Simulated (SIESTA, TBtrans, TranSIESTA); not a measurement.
# Green-function transport: In chain with CO on top of one atom, part 4 of 6

Aim: the current through In chain with CO on top of one atom as the bias grows, with the potential solved under bias. The current runs along the third cell vector; the first and last atoms are layers of the leads.

SIESTA 5.4.2, TranSIESTA 5.4.2 and TBtrans 5.4.2; PBEsol, numerical atomic orbitals (DZP), PseudoDojo norm-conserving files converted to PSML; Green functions with half-infinite leads (the session's first sound run).

So far, transmission at the Fermi level: step 4 (T(E) at 0 V) 1.86; step 6 (bias 0.1 V) 1.87; step 8 (bias 0.2 V) 1.91; step 10 (bias 0.4 V) 0.892; step 11 (bias 0.7 V) 0.897.

## 14. Transmission and current under bias, case bias reversed, bias -0.1 V

This step: PBEsol, numerical atomic orbitals (DZP), PseudoDojo norm-conserving files converted to PSML; open system by non-equilibrium Green functions (TBtrans 5.4.2).

File TBT.fdf:

```
TS.Voltage -0.1 eV
%block TBT.k
  1 0 0 0.0
  0 1 0 0.0
  0 0 1 0.0
%endblock TBT.k
%block TBT.Contour.line
  from -2.0125 eV to 2.0125 eV
  delta 0.025 eV
  method mid-rule
%endblock TBT.Contour.line
TBT.T.Bulk true
TBT.DOS.Gf true
TBT.T.Eig 3
TBT.Elecs.Eta 0.0001 eV
TBT.DOS.A true
TBT.Current.Orb true
%include DEV.fdf
```

On the command line:

```console
$ OMP_NUM_THREADS=1 mpirun -n 4 tbtrans TBT.fdf > reverse.tbt-0.1.out
```

The log of the run:

```text
[set-up: chosen lines alone; mixer, timer, moment and ruler lines and repeats of a warning are left out throughout]
                           *  WELCOME TO TBtrans  *
reinit: Reading from file TBT.fdf
reinit: System Label: DEV
tbt: Number of transport k-points = 1
tbt: Electronic temperature (reference)             =  300.0000 K
tbt: Voltage                                        =   -0.1000 Volts
tbt:           >> Electrodes <<
tbt: >> Left
tbt:   Chemical shift                               =   -0.050000 eV
tbt:   Electronic temperature                       =  300.000000 K
[...]
tbt:   Chemical shift                               =    0.050000 eV
tbt:   Electronic temperature                       =  300.000000 K
tbt:   Electrode self-energy imaginary Eta          =  0.1000E-03 eV
ts:              >> TBtrans contour <<
 Left principal cell is perfect!
 Right principal cell is perfect!
Region (7): [A]-device
  [ 4 -- 10 ]
  [ 1 -- 3 ]
  [ 4 -- 5 ]
  [ 11 -- 13 ]
  [ 9 -- 10 ]
Region (3): [TRI] device region
tbt: [memory] sum of electrode and sparse: 1.023 MB
tbt: Estimated file size of DEV.TBT.nc: 6.901 MB
[...]
Currents (ensure entire Fermi function window):
Left -> Right, V [V] / I [A]: -.100000     V / -.704308E-05 A
Left -> Right, V [V] / P [W]: -.100000     V / -.378891E-06 W
```

It took 1.3 s on 4 MPI ranks of Arm Neoverse V2, shared host; peak memory 0.21 GiB.

One spin; bias -0.1 V; set to 0 where a lead has no channel. Transmission against energy, zero at the mean Fermi level:

```tsv
energy (eV)	transmission
-2.000	0
-1.800	0
-1.600	0
-1.400	0
-1.200	0.788
-1.000	0.823
-0.800	0.836
-0.600	0.848
-0.400	0.856
-0.200	0.878
0.000	1.87
0.100	1.91
0.200	1.89
0.400	1.83
0.600	1.81
0.800	1.82
1.000	1.85
1.200	1.88
1.400	1.88
1.600	1.85
1.800	1.77
2.000	1.66
```

The current is -14.1 μA for both spins, so I/V is 1.82 G0. TBtrans prints one spin, half of that. By hand: Landauer's sum over the window from -0.05 to 0.05 eV: T at five even points is 1.78, 1.84, 1.87, 1.89, 1.90, Simpson's rule gives a mean of 1.86, and I ≈ 77.48 µS × 1.86 × -0.1 V = -14.4 μA, with sharp Fermi edges.

## 15. Transmission and current under bias, case bias reversed, bias -0.2 V

The self-consistent run for this step, of the same form as before, is left out; it ended after 14 cycles with 0.0064 electron out of balance.

TBT.fdf, as its differences from that of step 14:

```diff
@@ -1,2 +1,2 @@
-TS.Voltage -0.1 eV
+TS.Voltage -0.2 eV
 %block TBT.k
```

On the command line:

```console
$ OMP_NUM_THREADS=1 mpirun -n 4 tbtrans TBT.fdf > reverse.tbt-0.2.out
```

The log of the run:

```text
[set-up: chosen lines alone; mixer, timer, moment and ruler lines and repeats of a warning are left out throughout]
                           *  WELCOME TO TBtrans  *
reinit: Reading from file TBT.fdf
reinit: System Label: DEV
tbt: Number of transport k-points = 1
tbt: Electronic temperature (reference)             =  300.0000 K
tbt: Voltage                                        =   -0.2000 Volts
tbt:           >> Electrodes <<
tbt: >> Left
tbt:   Chemical shift                               =   -0.100000 eV
tbt:   Electronic temperature                       =  300.000000 K
[...]
tbt:   Chemical shift                               =    0.100000 eV
tbt:   Electronic temperature                       =  300.000000 K
tbt:   Electrode self-energy imaginary Eta          =  0.1000E-03 eV
ts:              >> TBtrans contour <<
 Left principal cell is perfect!
 Right principal cell is perfect!
Region (7): [A]-device
  [ 4 -- 10 ]
  [ 1 -- 3 ]
  [ 4 -- 5 ]
  [ 11 -- 13 ]
  [ 9 -- 10 ]
Region (3): [TRI] device region
tbt: [memory] sum of electrode and sparse: 1.023 MB
tbt: Estimated file size of DEV.TBT.nc: 6.901 MB
[...]
Currents (ensure entire Fermi function window):
Left -> Right, V [V] / I [A]: -.200000     V / -.128722E-04 A
Left -> Right, V [V] / P [W]: -.200000     V / -.148735E-05 W
```

Elapsed: 1.3 s, on 4 MPI ranks; peak memory 0.21 GiB.

One spin; bias -0.2 V; set to 0 where a lead has no channel. Table of transmission by energy, zero at the mean Fermi level:

energy (eV), transmission and a bar:
```
   -2.000       0.00 
   -1.900       0.00 
   -1.800       0.00 
   -1.700       0.00 
   -1.600       0.00 
   -1.500       0.00 
   -1.400       0.00 
   -1.300       0.00 
   -1.200       0.65 ##########
   -1.100       0.78 ############
   -1.000       0.81 ############
   -0.900       0.82 #############
   -0.800       0.83 #############
   -0.700       0.84 #############
   -0.600       0.84 #############
   -0.500       0.85 #############
   -0.400       0.85 #############
   -0.300       0.86 #############
   -0.200       0.89 ##############
   -0.100       0.90 ##############
    0.000       1.91 #############################
    0.075       1.97 ##############################
    0.100       1.96 ##############################
    0.200       1.92 #############################
    0.300       1.87 #############################
    0.400       1.83 ############################
    0.500       1.80 ############################
    0.600       1.79 ###########################
    0.700       1.79 ###########################
    0.800       1.81 ############################
    0.900       1.83 ############################
    1.000       1.85 ############################
    1.100       1.87 #############################
    1.200       1.88 #############################
    1.300       1.89 #############################
    1.400       1.89 #############################
    1.500       1.88 #############################
    1.600       1.85 ############################
    1.700       1.82 ############################
    1.800       1.77 ###########################
    1.900       1.72 ##########################
    2.000       1.66 #########################
```

The current is -25.7 μA for both spins, so I/V is 1.66 G0. TBtrans prints one spin, half of that.

## 16. Self-consistent junction under bias, case bias reversed, bias -0.4 V

This step: PBEsol, numerical atomic orbitals (DZP), PseudoDojo norm-conserving files converted to PSML; open system by non-equilibrium Green functions (TranSIESTA 5.4.2).

The bias moves on to -0.4 V from the last converged density.

File DEV.fdf:

```
SystemLabel DEV
NumberOfAtoms 13
NumberOfSpecies 3
%block ChemicalSpeciesLabel
  1 49 In
  2 6 C
  3 8 O
%endblock ChemicalSpeciesLabel
LatticeConstant 1.0 Ang
%block LatticeVectors
  9.000000 0.000000 0.000000
  0.000000 9.000000 0.000000
  0.000000 0.000000 32.450000
%endblock LatticeVectors
AtomicCoordinatesFormat Ang
%block AtomicCoordinatesAndAtomicSpecies
  4.500000 4.500000 1.475000 1
  4.500000 4.500000 4.425000 1
  4.500000 4.500000 7.375000 1
  4.500000 4.500000 10.325000 1
  4.500000 4.500000 13.275000 1
  4.500000 4.500000 16.225000 1
  6.445700 4.500000 16.225000 2
  7.605700 4.500000 16.225000 3
  4.500000 4.500000 19.175000 1
  4.500000 4.500000 22.125000 1
  4.500000 4.500000 25.075000 1
  4.500000 4.500000 28.025000 1
  4.500000 4.500000 30.975000 1
%endblock AtomicCoordinatesAndAtomicSpecies
XC.Functional GGA
XC.Authors PBEsol
PAO.BasisSize DZP
PAO.EnergyShift 0.01 Ry
PAO.SplitNorm 0.15
Mesh.Cutoff 300 Ry
ElectronicTemperature 300 K
Spin non-polarized
MaxSCFIterations 120
SCF.MustConverge true
SCF.DM.Tolerance 0.002
SCF.H.Tolerance 0.03 eV
TS.SCF.DM.Tolerance 0.0001
TS.SCF.H.Tolerance 3.675e-04 Ry
SCF.Mixer.Method Pulay
SCF.Mixer.Weight 0.1
SCF.Mixer.History 4
WriteMullikenPop 1
%block kgrid.MonkhorstPack
  1 0 0 0.0
  0 1 0 0.0
  0 0 5 0.0
%endblock kgrid.MonkhorstPack
%block TS.Elecs
  Left
  Right
%endblock TS.Elecs
%block TS.Elec.Left
  HS ELEC.TSHS
  DM-init bulk
  chemical-potential Left
  semi-inf-direction -A3
  electrode-position 1
  bulk true
  Eta 0.0001 eV
  Out-of-core true
  tbt.Out-of-core false
%endblock TS.Elec.Left
%block TS.Elec.Right
  HS ELEC.TSHS
  DM-init bulk
  chemical-potential Right
  semi-inf-direction +A3
  electrode-position end -1
  bulk true
  Eta 0.0001 eV
  Out-of-core true
  tbt.Out-of-core false
%endblock TS.Elec.Right
%block TS.ChemPots
  Left
  Right
%endblock TS.ChemPots
%block TS.ChemPot.Left
  mu V/2
  contour.eq
    begin
      C-Left
      T-Left
    end
%endblock TS.ChemPot.Left
%block TS.Contour.C-Left
  part circle
  from -40.0 eV + V/2 to -10 kT + V/2
  points 25
  method g-legendre
%endblock TS.Contour.C-Left
%block TS.Contour.T-Left
  part tail
  from prev to inf
  points 10
  method g-fermi
%endblock TS.Contour.T-Left
%block TS.ChemPot.Right
  mu -V/2
  contour.eq
    begin
      C-Right
      T-Right
    end
%endblock TS.ChemPot.Right
%block TS.Contour.C-Right
  part circle
  from -40.0 eV - V/2 to -10 kT - V/2
  points 25
  method g-legendre
%endblock TS.Contour.C-Right
%block TS.Contour.T-Right
  part tail
  from prev to inf
  points 10
  method g-fermi
%endblock TS.Contour.T-Right
TS.Elecs.Neglect.Principal true
TS.Contours.Eq.Pole 2.5 eV
%block TS.Contours.nEq
  neq
%endblock TS.Contours.nEq
%block TS.Contour.nEq.neq
  part line
  from -|V|/2 - 5 kT to |V|/2 + 5 kT
  delta 0.02 eV
  method mid-rule
%endblock TS.Contour.nEq.neq
SaveElectrostaticPotential true
DM.UseSaveDM true
SolutionMethod transiesta
TS.Voltage -0.4 eV
TS.SCF.dQ.Converge false
TS.Contours.nEq.Eta 0.005 eV
```

On the command line:

```console
$ OMP_NUM_THREADS=1 mpirun -n 4 siesta DEV.fdf > reverse.scf-0.4.out
```

The log of the run:

```text
[...]
initatomlists: Number of atoms, orbitals, and projectors:     13   224   219
siesta: k-grid: Number of k-points = 3
ts: Voltage                                         =   -0.4000 Volts
Attempting to read DM, EDM from TSDE file... Succeeded...
InitMesh: MESH = 96 x 96 x 360 = 3317760
[...]
iscf     Eharris(eV)        E_KS(eV)     FreeEng(eV)     dDmax    Ef(eV) dHmax(eV)
[...]
ts-scf:   18   -24848.452381   -24848.462716   -24848.462716  0.000972 -3.385200  0.014331
ts-q:    74.231    38.162     0.826    38.162     0.725 -0.561E-01
[...]
ts-q:    74.230    38.162     0.826    38.162     0.725 -0.564E-01
ts-scf:   21   -24848.467196   -24848.467235   -24848.467235  0.000100 -3.385200  0.001933
[...]
SCF Convergence by DM+H criterion
max |DM_out - DM_in|         :     0.0000995926
max |H_out - H_in|      (eV) :     0.0019325953
     Q(TS) - Q(dev)          :    -0.0563942784
SCF cycle converged after 21 iterations
Total charge                  [Q]  :    152.94361
Excess charge                [dQ]  : -5.63943E-02
siesta:         Total =  -20424.823650
siesta:         Fermi =      -3.385200
dhscf: Vacuum level (max, mean) =    0.231673   -0.082587 eV
Job completed
```

Elapsed: 26 s, on 4 MPI ranks; peak memory 1.4 GiB.

Electrostatic, mean over the points within 1.5 Å of the atoms' projections. The potential energy less that at 0 V, bias -0.4 V by z:

```tsv
z (Å)	potential energy less that at 0 V, bias -0.4 V (eV)
0	-0.200
1	-0.184
2	-0.172
3	-0.164
4	-0.160
5	-0.162
6	-0.169
7	-0.183
8	-0.196
9	-0.195
10	-0.203
11	-0.189
12	-0.159
13	-0.142
14	-0.113
15	-0.0945
16	-0.108
17	-0.0921
18	-0.0971
19	-0.109
20	-0.145
21	-0.234
22	-0.341
23	-0.285
24	-0.0779
25	0.0412
26	0.0447
27	0.0630
28	0.0909
29	0.120
30	0.147
31	0.172
32	0.193
```

The open region is not held to a fixed charge; it ends 0.056 electron under neutrality, which can shift levels. The potential overshoots the leads' levels inside the junction.

## 17. Transmission and current under bias, case bias reversed, bias -0.4 V

This step: PBEsol, numerical atomic orbitals (DZP), PseudoDojo norm-conserving files converted to PSML; open system by non-equilibrium Green functions (TBtrans 5.4.2).

TBT.fdf, as its differences from that of step 15:

```diff
@@ -1,2 +1,2 @@
-TS.Voltage -0.2 eV
+TS.Voltage -0.4 eV
 %block TBT.k
```

On the command line:

```console
$ OMP_NUM_THREADS=1 mpirun -n 4 tbtrans TBT.fdf > reverse.tbt-0.4.out
```

The log of the run:

```text
[set-up: chosen lines alone; mixer, timer, moment and ruler lines and repeats of a warning are left out throughout]
                           *  WELCOME TO TBtrans  *
reinit: Reading from file TBT.fdf
reinit: System Label: DEV
tbt: Number of transport k-points = 1
tbt: Electronic temperature (reference)             =  300.0000 K
tbt: Voltage                                        =   -0.4000 Volts
tbt:           >> Electrodes <<
tbt: >> Left
tbt:   Chemical shift                               =   -0.200000 eV
tbt:   Electronic temperature                       =  300.000000 K
[...]
tbt:   Chemical shift                               =    0.200000 eV
tbt:   Electronic temperature                       =  300.000000 K
tbt:   Electrode self-energy imaginary Eta          =  0.1000E-03 eV
ts:              >> TBtrans contour <<
 Left principal cell is perfect!
 Right principal cell is perfect!
Region (7): [A]-device
  [ 4 -- 10 ]
  [ 1 -- 3 ]
  [ 4 -- 5 ]
  [ 11 -- 13 ]
  [ 9 -- 10 ]
Region (3): [TRI] device region
tbt: [memory] sum of electrode and sparse: 1.023 MB
tbt: Estimated file size of DEV.TBT.nc: 6.901 MB
[...]
Currents (ensure entire Fermi function window):
Left -> Right, V [V] / I [A]: -.400000     V / -.180719E-04 A
Left -> Right, V [V] / P [W]: -.400000     V / -.424455E-05 W
```

Wall time 1.3 s (4 MPI ranks); peak memory 0.22 GiB.

One spin; bias -0.4 V; set to 0 where a lead has no channel. The transmission by energy, zero at the mean Fermi level:

energy (eV), transmission and a bar:
```
   -2.000       0.00 
   -1.900       0.00 
   -1.800       0.00 
   -1.700       0.00 
   -1.600       0.00 
   -1.500       0.00 
   -1.400       0.00 
   -1.300       0.00 
   -1.200       0.00 
   -1.100       0.50 #######
   -1.000       0.69 ##########
   -0.900       0.75 ###########
   -0.800       0.78 ############
   -0.700       0.80 ############
   -0.600       0.82 ############
   -0.500       0.83 ############
   -0.400       0.84 #############
   -0.300       0.88 #############
   -0.200       0.89 #############
   -0.175       0.89 #############
   -0.100       0.65 ##########
    0.000       0.89 #############
    0.100       1.69 #########################
    0.200       1.63 ########################
    0.300       1.58 ########################
    0.400       1.56 #######################
    0.500       1.57 #######################
    0.600       1.60 ########################
    0.700       1.65 #########################
    0.800       1.72 ##########################
    0.900       1.80 ###########################
    1.000       1.87 ############################
    1.100       1.94 #############################
    1.200       1.98 ##############################
    1.300       2.00 ##############################
    1.325       2.00 ##############################
    1.400       2.00 ##############################
    1.500       1.97 #############################
    1.600       1.91 #############################
    1.700       1.84 ############################
    1.800       1.76 ##########################
    1.900       1.68 #########################
    2.000       1.60 ########################
```

The current is -36.1 μA for both spins, so I/V is 1.17 G0. TBtrans prints one spin, half of that. It rests on the potential of the step before, which overshoots the leads' levels, so it shares that doubt. By hand: Landauer's sum over the window from -0.2 to 0.2 eV: T at five even points is 0.893, 0.649, 0.892, 1.69, 1.63, Simpson's rule gives a mean of 1.14, and I ≈ 77.48 µS × 1.14 × -0.4 V = -35.3 μA, with sharp Fermi edges.

## 18. Side by side

Results by setting:

```tsv
bias (V)	current (A, both spins)
-0.4	-3.61e-5
-0.2	-2.57e-5
-0.1	-1.41e-5
0.1	1.41e-5
0.2	2.57e-5
0.4	3.61e-5
0.7	5.10e-5
```

The runs together. Transmission against energy, zero at the mean Fermi level:

```tsv
energy (eV)	-0.4 = 0.4	-0.2 = 0.2	-0.1	0.7
-2.000	0	0	0	0
-1.900	0	0	0	0
-1.800	0	0	0	0
-1.700	0	0	0	0
-1.600	0	0	0	0
-1.500	0	0	0	0
-1.400	0	0	0	0
-1.300	0	0	0	0
-1.200	0	0.652	0.788	0
-1.100	0.500	0.782	0.815	0
-1.000	0.689	0.808	0.823	0
-0.900	0.748	0.821	0.830	0.571
-0.800	0.781	0.830	0.836	0.688
-0.700	0.803	0.838	0.842	0.747
-0.600	0.819	0.845	0.848	0.784
-0.500	0.832	0.850	0.852	0.824
-0.400	0.843	0.855	0.856	0.862
-0.300	0.881	0.858	0.859	0.874
-0.200	0.893	0.891	0.878	0.551
-0.175	0.893	0.894	0.891	0.781
-0.100	0.649	0.899	1.34	0.882
0.000	0.892	1.91	1.87	0.897
0.075	1.66	1.97	1.91	0.901
0.100	1.69	1.96	1.91	0.902
0.200	1.63	1.92	1.89	1.02
0.300	1.58	1.87	1.86	1.26
0.400	1.56	1.83	1.83	1.35
0.500	1.57	1.80	1.82	1.44
0.600	1.60	1.79	1.81	1.54
0.700	1.65	1.79	1.81	1.66
0.800	1.72	1.81	1.82	1.78
0.900	1.80	1.83	1.83	1.90
1.000	1.87	1.85	1.85	2.00
1.100	1.94	1.87	1.87	2.07
1.200	1.98	1.88	1.88	2.09
1.225	1.99	1.89	1.88	2.10
1.300	2.00	1.89	1.89	2.08
1.325	2.00	1.89	1.89	2.07
1.400	2.00	1.89	1.88	2.03
1.500	1.97	1.88	1.87	1.94
1.600	1.91	1.85	1.85	1.83
1.700	1.84	1.82	1.81	1.72
1.800	1.76	1.77	1.77	1.63
1.900	1.68	1.72	1.72	1.54
2.000	1.60	1.66	1.66	1.47
```

## 19. The I-V curve, case bias reversed

This step: PBEsol, numerical atomic orbitals (DZP), PseudoDojo norm-conserving files converted to PSML; open system by non-equilibrium Green functions (SIESTA post-processed).

The current through one cell, both spins by bias:

```tsv
bias (V)	self-consistent (μA)	from the zero-bias transmission (μA)
0.000	0	0
-0.100	-14.1	-14.2
-0.200	-25.7	-27.9
-0.400	-36.1	-51.7
```

(Part 4 of 6 ends here.)

[Logs are printed without paths, hosts, clocks, repeated set-up lines and the standing remarks that a program may print on its own settings, such as how far it seeks lower states.]

[Hosts, paths, dates, database ids (printed as entryN), source tags and the programs' standing remarks are cut or masked in the printed files.]

[The hand estimate by Mott's formula is printed only where it lies within 25 % of the full integral.]
